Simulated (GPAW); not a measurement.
## A W chain with an N atom bridging one bond: relaxation, then transmission at several levels

How well does a W chain with an N atom bridging one bond conduct once its atoms have relaxed, and how much do cheaper levels lose?

Method: GPAW LCAO, PAW setups; relaxation of the junction within the symmetry of its start, lead ends held, in the first sound run; inputs show where later runs differ, in GPAW 26.7.0.

## 1. Set-up

The cell holds 17 atoms: 16 W and 1 N. Its edges and angles: a = 9.000 Å, b = 9.000 Å, c = 36.200 Å, α = 90.0°, β = 90.0°, γ = 90.0°. Regions: left lead, 8 atoms (8 W); channel, 1 atom (1 N); right lead, 8 atoms (8 W). Vacuum lies along a and b. The structure is stacked along c, and the current runs across the ab planes.

## 2. Relaxing the atoms

Transmission follows bond lengths closely, so the atoms between the held lead ends are relaxed first, within whatever symmetry the start has.

Contents of run.py:

```python
import json
from ase import Atoms
from ase.constraints import FixAtoms
from ase.optimize import BFGS
from gpaw import GPAW, FermiDirac

device = Atoms(
    ['W', 'W', 'W', 'W', 'W', 'W', 'W', 'W', 'N', 'W', 'W', 'W', 'W', 'W', 'W', 'W', 'W'],
    positions=[
        [4.50000, 4.50000, 1.12500],
        [4.50000, 4.50000, 3.37500],
        [4.50000, 4.50000, 5.62500],
        [4.50000, 4.50000, 7.87500],
        [4.50000, 4.50000, 10.12500],
        [4.50000, 4.50000, 12.37500],
        [4.50000, 4.50000, 14.62500],
        [4.50000, 4.50000, 16.87500],
        [5.71279, 4.50000, 18.10000],
        [4.50000, 4.50000, 19.32500],
        [4.50000, 4.50000, 21.57500],
        [4.50000, 4.50000, 23.82500],
        [4.50000, 4.50000, 26.07500],
        [4.50000, 4.50000, 28.32500],
        [4.50000, 4.50000, 30.57500],
        [4.50000, 4.50000, 32.82500],
        [4.50000, 4.50000, 35.07500]],
    cell=[[9.0, 0.0, 0.0], [0.0, 9.0, 0.0], [0.0, 0.0, 36.2]],
    pbc=True)

device.set_constraint(FixAtoms([0, 1, 2, 3, 4, 5, 6, 10, 11, 12, 13, 14, 15, 16]))
device.calc = GPAW(mode='lcao', basis='dzp', xc='PBE', h=0.18,
                   kpts={'size': (1, 1, 2), 'gamma': True},
                   symmetry={'tolerance': 1e-3, 'extra_ids': [1, 1, 1, 1, 1, 1, 1, 0, 0, 0, 1, 1, 1, 1, 1, 1, 1]},
                   occupations=FermiDirac(0.1), maxiter=250,
                   mixer=dict(beta=0.1, nmaxold=8, weight=100.0),
                   convergence=dict(density=0.0001), txt='relax.txt')
path = []
opt = BFGS(device, maxstep=0.15)
opt.attach(lambda: path.append((device.get_potential_energy(), device.positions.tolist(), device.get_forces().tolist())))
relaxed = bool(opt.run(fmax=0.05, steps=50))
json.dump(dict(relaxed=relaxed, path=path, positions=device.positions.tolist(), moments=device.get_magnetic_moments().tolist(),
               forces=device.get_forces(apply_constraint=False).tolist()), open('result.json', 'w'))
```

Launch:

```sh
OMP_NUM_THREADS=1 OPENBLAS_NUM_THREADS=1 python run.py
```

The program printed:

```text
Step          Energy          fmax
BFGS:    0      -92.982830        9.485773
BFGS:    1      -93.912486        2.343482
BFGS:    2      -94.017994        1.482569
BFGS:    3      -94.140840        0.635381
BFGS:    4      -94.174774        0.373832
BFGS:    5      -94.179522        0.262411
BFGS:    6      -94.183545        0.437869
BFGS:    7      -94.193835        0.783497
BFGS:    8      -94.216492        1.273416
BFGS:    9      -94.287156        2.398146
BFGS:   10      -94.327693        3.370723
BFGS:   11      -94.353679        3.544831
BFGS:   12      -94.456411        3.880822
BFGS:   13      -94.589276        3.886922
BFGS:   14      -94.751188        3.399801
BFGS:   15      -94.928450        2.306139
[...]
BFGS:   27      -95.684590        1.466499
BFGS:   28      -95.739745        1.423309
BFGS:   29      -95.805806        1.164886
BFGS:   30      -95.851865        0.883612
BFGS:   31      -95.871382        0.645131
BFGS:   32      -95.874252        0.300407
BFGS:   33      -95.886896        0.078466
BFGS:   34      -95.887658        0.005172
```

Wall time 76 min (1 thread of Arm Neoverse V1, shared host); peak memory 1.9 GiB.

Step by step (22 of 35):

| step | energy less that of the first step (eV) | largest force (eV/Å) |
| --- | --- | --- |
| 1 | 0.0000 | 9.4858 |
| 3 | -1.0262 | 1.4826 |
| 4 | -1.1333 | 0.6354 |
| 6 | -1.1666 | 0.2624 |
| 7 | -1.1705 | 0.4379 |
| 9 | -1.2034 | 1.2734 |
| 11 | -1.3244 | 3.3707 |
| 12 | -1.3522 | 3.5448 |
| 14 | -1.6011 | 3.8869 |
| 16 | -1.9469 | 2.3061 |
| 17 | -2.0589 | 0.7700 |
| 19 | -2.1006 | 0.4491 |
| 20 | -2.1164 | 0.2501 |
| 22 | -2.2038 | 0.8396 |
| 24 | -2.3240 | 0.9410 |
| 25 | -2.4109 | 1.0279 |
| 27 | -2.6120 | 1.3335 |
| 29 | -2.7520 | 1.4233 |
| 30 | -2.8244 | 1.1649 |
| 32 | -2.8961 | 0.6451 |
| 33 | -2.8981 | 0.3004 |
| 35 | -2.9099 | 0.0052 |

The atoms that moved most (Å):

| atom | dx | dy | dz | length |
| --- | --- | --- | --- | --- |
| N9 | -2.281 | 0.000 | 0.000 | 2.281 |
| W8 | -1.634 | 0.000 | -0.570 | 1.730 |
| W10 | -1.634 | 0.000 | 0.570 | 1.730 |

The relaxation lowered the energy of the cell by 2.91 eV (energies extrapolated to zero smearing; the optimiser's log prints free energies). The largest force left on a free atom is 0.0052 eV/Å.

## 3. Double-zeta polarised basis

The script solves lead and junction separately, takes H and S in the orbital basis, and joins semi-infinite leads through their self-energies; the dzp basis is the working standard.

This step: GPAW LCAO, PAW setups; Landauer transmission from Green's functions with principal layers (ASE), zero bias (GPAW 26.7.0).

Contents of run.py:

```python
import json
import numpy as np
from ase import Atoms
from ase.transport.calculators import TransportCalculator
from gpaw import GPAW, FermiDirac
from gpaw.lcao.tools import get_lcao_hamiltonian
from scipy.linalg import eigh

# The junction with lead layers at both ends, along the third cell vector
device = Atoms(
    ['W', 'W', 'W', 'W', 'W', 'W', 'W', 'W', 'N', 'W', 'W', 'W', 'W', 'W', 'W', 'W', 'W'],
    positions=[
        [4.50000, 4.50000, 1.12500],
        [4.50000, 4.50000, 3.37500],
        [4.50000, 4.50000, 5.62500],
        [4.50000, 4.50000, 7.87500],
        [4.50000, 4.50000, 10.12500],
        [4.50000, 4.50000, 12.37500],
        [4.50000, 4.50000, 14.62500],
        [2.86643, 4.50000, 16.30473],
        [3.43221, 4.50000, 18.10000],
        [2.86643, 4.50000, 19.89527],
        [4.50000, 4.50000, 21.57500],
        [4.50000, 4.50000, 23.82500],
        [4.50000, 4.50000, 26.07500],
        [4.50000, 4.50000, 28.32500],
        [4.50000, 4.50000, 30.57500],
        [4.50000, 4.50000, 32.82500],
        [4.50000, 4.50000, 35.07500]],
    cell=[[9.0, 0.0, 0.0], [0.0, 9.0, 0.0], [0.0, 0.0, 36.2]],
    pbc=True)

# One principal layer of the lead: the first 5 atoms of the device
lead = Atoms(
    ['W', 'W', 'W', 'W', 'W'],
    positions=[
        [4.50000, 4.50000, 1.12500],
        [4.50000, 4.50000, 3.37500],
        [4.50000, 4.50000, 5.62500],
        [4.50000, 4.50000, 7.87500],
        [4.50000, 4.50000, 10.12500]],
    cell=[[9.0, 0.0, 0.0], [0.0, 9.0, 0.0], [0.0, 0.0, 11.25]],
    pbc=True)

settings = dict(mode='lcao', basis='dzp', xc='PBE', h=0.18,
                occupations=FermiDirac(0.1), maxiter=250,
                mixer=dict(beta=0.1, nmaxold=8, weight=100.0),
                convergence=dict(density=0.0001))
energies = np.arange(-2, 2 + 1e-9, 0.025)
eta = 0.0001
n1, n2 = 1, 1
# k and -k transmit alike, so half of the mesh across the current serves
mesh = [(i, j) for i in range(n1) for j in range(n2) if (i, j) <= (-i % n1, -j % n2)]
weights = np.array([1 if (i, j) == (-i % n1, -j % n2) else 2 for i, j in mesh]) / (n1 * n2)

# [... helper functions left out ...]
fermi_lead = ground_state(lead, (1, 1, 10), 'lead.txt')
fermi_device = ground_state(device, (1, 1, 2), 'device.txt')
# [... loop over the mesh left out, but for ...]
        # Shift the lead onto the potential of the device's first layer
        shift = ((H[:, 0, 0] - H0[:, 0, 0]) / S0[0, 0]).real.mean()
# [...]
kT = 8.617333e-5 * 300
bias = [0.1, 0.2, 0.5, 1.0, 1.5, 2.0]
# [... integrals and printing left out ...]
```

The program printed:

```text
basis functions: device 477, principal layer 145
Fermi level: lead -2.6611 eV, device -2.5583 eV; lead shifted by -0.0002 eV
largest coupling past the next layer 7.88e-06 eV, largest misfit of the first layer 0.078 eV
  E-E_F (eV)   T (one spin)  [channel counts left out]
    -2.000    4.5441e-01
    -1.975    4.5832e-01
    -1.950    4.6289e-01
    -1.925    4.6826e-01
    -1.900    4.7453e-01
    -1.875    4.8180e-01
    -1.850    4.9012e-01
    -1.825    4.9954e-01
    -1.800    5.1008e-01
    -1.775    5.2178e-01
    -1.750    5.3466e-01
    -1.725    5.4877e-01
    -1.700    5.6408e-01
    -1.675    5.8076e-01
    -1.650    5.9868e-01
    -1.625    6.1802e-01
[...]
1.825    2.4419e+00
     1.850    1.9750e+00
     1.875    6.5823e-01
     1.900    7.3663e-01
     1.925    7.8222e-01
     1.950    8.3068e-01
     1.975    1.0051e+00
     2.000    9.5585e-01
conductance at 300 K: 1.7848 G0 a cell; thermopower -8.016 uV/K
current from the zero-bias T(E) at 0.1 V: 13.785 uA
current from the zero-bias T(E) at 0.2 V: 27.323 uA
current from the zero-bias T(E) at 0.5 V: 64.943 uA
current from the zero-bias T(E) at 1.0 V: 119.26 uA
current from the zero-bias T(E) at 1.5 V: 174.21 uA
current from the zero-bias T(E) at 2.0 V: 235.69 uA
```

Elapsed: 5.5 min, on 1 thread; peak memory 2.1 GiB.

Numbers from this step:

| Item | Value |
| --- | --- |
| conductance | 1.785 G₀ |
| largest coupling past the next principal layer | 7.88e-6 eV |
| largest misfit of the first principal layer | 0.07800 eV |
| shift that aligns the lead | -1.93e-4 eV |
| basis functions of the junction | 477 |
| basis functions of a principal layer | 145 |
| transmission at the Fermi level (one spin) | 1.801 |

One spin. Transmission, zone mean against energy, zero at the Fermi level:

| energy (eV) | transmission, zone mean |
| --- | --- |
| -2.000 | 0.454 |
| -1.900 | 0.475 |
| -1.800 | 0.510 |
| -1.700 | 0.564 |
| -1.600 | 0.639 |
| -1.500 | 0.739 |
| -1.400 | 0.872 |
| -1.300 | 1.04 |
| -1.200 | 1.21 |
| -1.100 | 1.31 |
| -1.075 | 1.31 |
| -1.000 | 1.26 |
| -0.900 | 1.10 |
| -0.800 | 0.988 |
| -0.700 | 1.07 |
| -0.600 | 0.987 |
| -0.500 | 0.982 |
| -0.400 | 1.03 |
| -0.300 | 1.13 |
| -0.200 | 1.30 |
| -0.100 | 1.54 |
| 0.000 | 1.80 |
| 0.100 | 1.92 |
| 0.200 | 1.87 |
| 0.300 | 1.76 |
| 0.400 | 1.70 |
| 0.500 | 1.71 |
| 0.600 | 1.78 |
| 0.700 | 1.90 |
| 0.800 | 2.03 |
| 0.900 | 2.12 |
| 0.975 | 2.14 |
| 1.000 | 2.14 |
| 1.100 | 2.10 |
| 1.200 | 2.03 |
| 1.300 | 1.94 |
| 1.400 | 1.87 |
| 1.500 | 1.84 |
| 1.600 | 1.86 |
| 1.700 | 1.97 |
| 1.800 | 2.42 |
| 1.825 | 2.44 |
| 1.900 | 0.737 |
| 2.000 | 0.956 |

Not self-consistent under bias; the bias window is split evenly. Table of current through one cell, from the zero-bias transmission by bias:

| bias (V) | current through one cell, from the zero-bias transmission (μA) |
| --- | --- |
| 0.100 | 13.8 |
| 0.200 | 27.3 |
| 0.500 | 64.9 |
| 1.000 | 119 |
| 1.500 | 174 |
| 2.000 | 236 |

Transmission of the three most open eigenchannels against energy, zero at the Fermi level:

| energy (eV) | channel 1 | channel 2 | channel 3 |
| --- | --- | --- | --- |
| -2.000 | 0.398 | 0.0345 | 0.0215 |
| -1.900 | 0.412 | 0.0362 | 0.0254 |
| -1.800 | 0.442 | 0.0378 | 0.0294 |
| -1.700 | 0.488 | 0.0405 | 0.0327 |
| -1.600 | 0.553 | 0.0455 | 0.0345 |
| -1.500 | 0.636 | 0.0527 | 0.0353 |
| -1.400 | 0.740 | 0.0617 | 0.0357 |
| -1.300 | 0.859 | 0.0728 | 0.0723 |
| -1.200 | 0.964 | 0.129 | 0.0846 |
| -1.100 | 0.995 | 0.180 | 0.0985 |
| -1.000 | 0.901 | 0.207 | 0.114 |
| -0.900 | 0.726 | 0.213 | 0.128 |
| -0.800 | 0.625 | 0.209 | 0.128 |
| -0.700 | 0.757 | 0.166 | 0.113 |
| -0.600 | 0.670 | 0.164 | 0.121 |
| -0.500 | 0.640 | 0.182 | 0.126 |
| -0.400 | 0.638 | 0.226 | 0.129 |
| -0.300 | 0.646 | 0.308 | 0.133 |
| -0.200 | 0.662 | 0.450 | 0.135 |
| -0.100 | 0.683 | 0.664 | 0.135 |
| 0.000 | 0.898 | 0.703 | 0.130 |
| 0.100 | 0.998 | 0.723 | 0.119 |
| 0.200 | 0.916 | 0.747 | 0.104 |
| 0.300 | 0.778 | 0.770 | 0.106 |
| 0.400 | 0.791 | 0.686 | 0.133 |
| 0.500 | 0.803 | 0.661 | 0.169 |
| 0.600 | 0.798 | 0.699 | 0.216 |
| 0.700 | 0.786 | 0.769 | 0.283 |
| 0.800 | 0.891 | 0.708 | 0.375 |
| 0.900 | 0.971 | 0.612 | 0.490 |
| 1.000 | 0.998 | 0.609 | 0.494 |
| 1.100 | 0.974 | 0.712 | 0.383 |
| 1.200 | 0.910 | 0.793 | 0.300 |
| 1.300 | 0.858 | 0.821 | 0.249 |
| 1.400 | 0.911 | 0.724 | 0.226 |
| 1.500 | 0.951 | 0.646 | 0.232 |
| 1.600 | 0.977 | 0.604 | 0.269 |
| 1.700 | 0.993 | 0.600 | 0.375 |
| 1.800 | 0.993 | 0.884 | 0.543 |
| 1.900 | 0.716 | 0.0206 | 8.1e-6 |
| 2.000 | 0.830 | 0.126 | 6.8e-6 |

Couplings past the next layer reach 7.9e-6 eV, small enough to drop; the matrix elements of the cell's first layer differ from the bulk lead's by up to 0.078 eV. That layer keeps its own values in the calculation, and only beyond it is the lead taken as perfect. The Fermi levels of lead and junction count from different zeros of potential, one for each periodic cell; with both set to zero, the small remaining shift is what aligns them. Without spin-orbit coupling, which is large for these atoms, channel counts and T are those of the scalar-relativistic bands. By hand: G = 1.785 × 77.48 μS = 138 μS, a resistance of 7.23 kΩ; at 0.1 V a linear junction would pass 13.8 μA, and the integral over the bias window gives 13.8 μA.

## 4. Single-zeta polarised basis

One radial function a shell plus polarisation makes the matrices smaller; the question is what that costs.

run.py, as its differences from that of step 3:

```diff
@@ -44,3 +44,3 @@
 
-settings = dict(mode='lcao', basis='dzp', xc='PBE', h=0.18,
+settings = dict(mode='lcao', basis='szp(dzp)', xc='PBE', h=0.18,
                 occupations=FermiDirac(0.1), maxiter=250,
```

The program printed:

```text
basis functions: device 265, principal layer 80
Fermi level: lead -2.6335 eV, device -2.5416 eV; lead shifted by -0.0033 eV
largest coupling past the next layer 7.88e-06 eV, largest misfit of the first layer 0.079 eV
  E-E_F (eV)   T (one spin)  [channel counts left out]
    -2.000    4.9965e-01
    -1.975    5.0211e-01
    -1.950    5.0554e-01
    -1.925    5.1002e-01
    -1.900    5.1559e-01
    -1.875    5.2225e-01
    -1.850    5.3004e-01
    -1.825    5.3894e-01
    -1.800    5.4897e-01
    -1.775    5.6013e-01
    -1.750    5.7244e-01
    -1.725    5.8642e-01
    -1.700    6.0089e-01
    -1.675    6.1698e-01
    -1.650    6.3445e-01
    -1.625    6.5337e-01
[...]
1.825    2.2204e+00
     1.850    4.2972e-01
     1.875    6.4805e-01
     1.900    7.1842e-01
     1.925    7.6295e-01
     1.950    8.0356e-01
     1.975    8.6276e-01
     2.000    1.2010e+00
conductance at 300 K: 1.7843 G0 a cell; thermopower -6.552 uV/K
current from the zero-bias T(E) at 0.1 V: 13.764 uA
current from the zero-bias T(E) at 0.2 V: 27.19 uA
current from the zero-bias T(E) at 0.5 V: 63.7 uA
current from the zero-bias T(E) at 1.0 V: 115.49 uA
current from the zero-bias T(E) at 1.5 V: 168.93 uA
current from the zero-bias T(E) at 2.0 V: 228.02 uA
```

Elapsed: 3.1 min, on 1 thread; peak memory 2 GiB.

This step gave:

| Quantity | Value |
| --- | --- |
| conductance | 1.784 G₀ |
| largest misfit of the first principal layer | 0.07909 eV |
| shift that aligns the lead | -0.003296 eV |
| basis functions of the junction | 265 |
| basis functions of a principal layer | 80 |
| transmission at the Fermi level (one spin) | 1.807 |

One spin. Table of transmission, zone mean by energy, zero at the Fermi level:

energy (eV), transmission, zone mean and a bar from the least value:
```
   -2.000       0.50 
   -1.800       0.55 #
   -1.600       0.67 ###
   -1.400       0.91 ######
   -1.200       1.24 ############
   -1.100       1.31 #############
   -1.000       1.22 ###########
   -0.800       0.91 ######
   -0.725       1.20 ###########
   -0.600       1.01 ########
   -0.400       1.02 ########
   -0.200       1.29 #############
    0.000       1.81 #####################
    0.075       1.87 ######################
    0.200       1.75 ####################
    0.400       1.58 #################
    0.600       1.68 ###################
    0.800       1.95 #######################
    1.000       2.08 #########################
    1.200       1.98 #######################
    1.400       1.85 #####################
    1.600       1.84 #####################
    1.800       2.41 ##############################
    2.000       1.20 ###########
```

Not self-consistent under bias; the bias window is split evenly. Table of current through one cell, from the zero-bias transmission by bias:

| bias (V) | current through one cell, from the zero-bias transmission (μA) |
| --- | --- |
| 0.100 | 13.8 |
| 0.200 | 27.2 |
| 0.500 | 63.7 |
| 1.000 | 115 |
| 1.500 | 169 |
| 2.000 | 228 |

Table of transmission of the three most open eigenchannels by energy, zero at the Fermi level:

| energy (eV) | channel 1 | channel 2 | channel 3 |
| --- | --- | --- | --- |
| -2.000 | 0.448 | 0.0341 | 0.0168 |
| -1.800 | 0.485 | 0.0387 | 0.0227 |
| -1.600 | 0.590 | 0.0445 | 0.0286 |
| -1.400 | 0.770 | 0.0560 | 0.0519 |
| -1.200 | 0.976 | 0.158 | 0.0744 |
| -1.000 | 0.878 | 0.214 | 0.0999 |
| -0.800 | 0.552 | 0.204 | 0.123 |
| -0.600 | 0.702 | 0.163 | 0.117 |
| -0.400 | 0.632 | 0.231 | 0.122 |
| -0.200 | 0.646 | 0.476 | 0.127 |
| 0.000 | 0.945 | 0.679 | 0.122 |
| 0.200 | 0.842 | 0.720 | 0.0990 |
| 0.400 | 0.770 | 0.606 | 0.116 |
| 0.600 | 0.781 | 0.641 | 0.195 |
| 0.800 | 0.862 | 0.684 | 0.355 |
| 1.000 | 0.997 | 0.600 | 0.450 |
| 1.200 | 0.925 | 0.786 | 0.253 |
| 1.400 | 0.896 | 0.765 | 0.180 |
| 1.600 | 0.967 | 0.670 | 0.203 |
| 1.800 | 0.995 | 0.988 | 0.420 |
| 2.000 | 0.815 | 0.386 | 1.7e-8 |

The conductance equals that of the dzp run to 0.2 %.

## 5. GPAW, sz: basis = "sz(dzp)"

The minimal basis is the cheapest rung: no second zeta and no polarisation.

run.py, as its differences from that of step 4:

```diff
@@ -44,3 +44,3 @@
 
-settings = dict(mode='lcao', basis='szp(dzp)', xc='PBE', h=0.18,
+settings = dict(mode='lcao', basis='sz(dzp)', xc='PBE', h=0.18,
                 occupations=FermiDirac(0.1), maxiter=250,
```

The program printed:

```text
basis functions: device 212, principal layer 65
Fermi level: lead -2.6779 eV, device -2.5756 eV; lead shifted by -0.0079 eV
largest coupling past the next layer 7.88e-06 eV, largest misfit of the first layer 0.072 eV
  E-E_F (eV)   T (one spin)  [channel counts left out]
    -2.000    4.9053e-01
    -1.975    4.9272e-01
    -1.950    4.9605e-01
[...]
1.975    8.6439e-01
     2.000    9.5907e-01
conductance at 300 K: 1.755 G0 a cell; thermopower -7.315 uV/K
current from the zero-bias T(E) at 0.1 V: 13.542 uA
current from the zero-bias T(E) at 0.2 V: 26.772 uA
current from the zero-bias T(E) at 0.5 V: 62.885 uA
current from the zero-bias T(E) at 1.0 V: 114.07 uA
current from the zero-bias T(E) at 1.5 V: 166.77 uA
current from the zero-bias T(E) at 2.0 V: 225.27 uA
```

Elapsed: 2.6 min, on 1 thread; peak memory 1.9 GiB.

Numbers from this step:

* conductance: 1.755 G₀
* thermopower: -7.315 μV/K
* largest misfit of the first principal layer: 0.07221 eV
* shift that aligns the lead: -0.007919 eV
* basis functions of the junction: 212
* basis functions of a principal layer: 65
* transmission at the Fermi level (one spin): 1.776

One spin. Table of transmission, zone mean by energy, zero at the Fermi level:

| energy (eV) | transmission, zone mean |
| --- | --- |
| -2.000 | 0.491 |
| -1.900 | 0.506 |
| -1.800 | 0.541 |
| -1.700 | 0.595 |
| -1.600 | 0.672 |
| -1.500 | 0.780 |
| -1.400 | 0.927 |
| -1.300 | 1.11 |
| -1.200 | 1.27 |
| -1.100 | 1.32 |
| -1.000 | 1.23 |
| -0.900 | 1.05 |
| -0.800 | 0.915 |
| -0.725 | 1.26 |
| -0.700 | 1.10 |
| -0.600 | 0.991 |
| -0.500 | 0.965 |
| -0.400 | 0.998 |
| -0.300 | 1.10 |
| -0.200 | 1.26 |
| -0.100 | 1.52 |
| 0.000 | 1.78 |
| 0.075 | 1.86 |
| 0.100 | 1.86 |
| 0.200 | 1.75 |
| 0.300 | 1.62 |
| 0.400 | 1.57 |
| 0.500 | 1.58 |
| 0.600 | 1.66 |
| 0.700 | 1.78 |
| 0.800 | 1.92 |
| 0.900 | 2.01 |
| 1.000 | 2.04 |
| 1.100 | 2.01 |
| 1.200 | 1.94 |
| 1.300 | 1.87 |
| 1.400 | 1.82 |
| 1.500 | 1.78 |
| 1.600 | 1.79 |
| 1.700 | 1.89 |
| 1.800 | 2.24 |
| 1.825 | 2.28 |
| 1.900 | 0.734 |
| 2.000 | 0.959 |

The conductance, 1.75 G₀, lies 1.7 % below that of the dzp run.

[end of part 1 of 2]

[Logs are printed without paths, hosts, clocks, repeated set-up lines and the standing remarks that a program may print on its own settings, such as how far it seeks lower states.]

[Hosts, paths, dates, database ids (printed as entryN), source tags and the programs' standing remarks are cut or masked in the printed files.]
